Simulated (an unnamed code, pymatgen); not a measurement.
## What cell gives these lines?

The list is the powder pattern of one crystalline phase, taken with neutrons of λ = 1.494 Å. Its formula is RbGeF3. Its calculated density is 4.12 g/cm³.

Calculated pattern (pymatgen): kinematic powder neutron diffraction, constant wavelength, bound coherent scattering lengths of natural elements, Lorentz factor 1/(sin² θ cos θ), nuclear scattering alone, no thermal factor. Listed are all lines between 0° and 80°.

2θ in degrees (relative intensity): 19.435 (16), 27.620 (32), 33.998 (40), 39.459 (93), 44.349 (13), 48.843 (23), 57.033 (100), 60.845 (10), 64.520 (15), 68.086 (37), 71.564 (48), 74.974 (6.0), 78.330 (23)

**Task.** Index the lines, give the cell and say what the absences tell of the space group.

Take 1/d² = (2 sin θ/λ)² for each line. The values are whole multiples N of one number, 0.051057 Å⁻², so the metric is cubic with N = h² + k² + l².

| 2θ (°) | 1/d² (Å⁻²) | N | hkl | a = d√N (Å) |
| --- | --- | --- | --- | --- |
| 19.435 | 0.05106 | 1 | 100 | 4.4256 |
| 27.620 | 0.10211 | 2 | 110 | 4.4257 |
| 33.998 | 0.15317 | 3 | 111 | 4.4256 |
| 39.459 | 0.20423 | 4 | 200 | 4.4256 |
| 44.349 | 0.25529 | 5 | 210 | 4.4256 |
| 48.843 | 0.30634 | 6 | 211 | 4.4257 |
| 57.033 | 0.40846 | 8 | 220 | 4.4256 |
| 60.845 | 0.45951 | 9 | 221, 300 | 4.4256 |
| 64.520 | 0.51057 | 10 | 310 | 4.4256 |
| 68.086 | 0.56163 | 11 | 311 | 4.4256 |
| 71.564 | 0.61267 | 12 | 222 | 4.4256 |
| 74.974 | 0.66374 | 13 | 320 | 4.4256 |
| 78.330 | 0.71480 | 14 | 321 | 4.4256 |

Cell: a = 4.4256 Å; volume 86.7 Å³.

In the true structure no condition holds for general hkl: the lattice is primitive. The space group sets no further condition on zones or rows. Absences alone leave P23, Pm-3, P432, P-43m and Pm-3m; intensities must choose among them.

Z = ρV/(1.6605 M) = 4.12 × 86.7/(1.6605 × 215.10) = 1.00, so Z = 1.

The structure behind the pattern is RbGeF3 in Pm-3m (no. 221):

```csv
site,atom,x,y,z
1a,Rb,0,0,0
1b,Ge,1/2,1/2,1/2
3c,F,1/2,1/2,0
```

The structure is made up (other elements in a known structure type) and was relaxed with DFT (r2SCAN) in that symmetry; it need not be stable.

What the underlying runs cost (RbGeF3), all on 4 threads of Intel Xeon Platinum 8375C at 2.90GHz (Ice Lake), shared host:

| program | run | level | atoms | k-mesh | cutoff | wall time |
| --- | --- | --- | --- | --- | --- | --- |
| pymatgen | neutron powder pattern | – | – | – | – | 2 s |
| unnamed code | cell relaxation | r2SCAN | 5 | 6×6×6 | 500 eV | 9.5 s |

[Logs are printed without paths, hosts, clocks, repeated set-up lines and the standing remarks that a program may print on its own settings, such as how far it seeks lower states.]

[A formula made up here can match a known compound.]
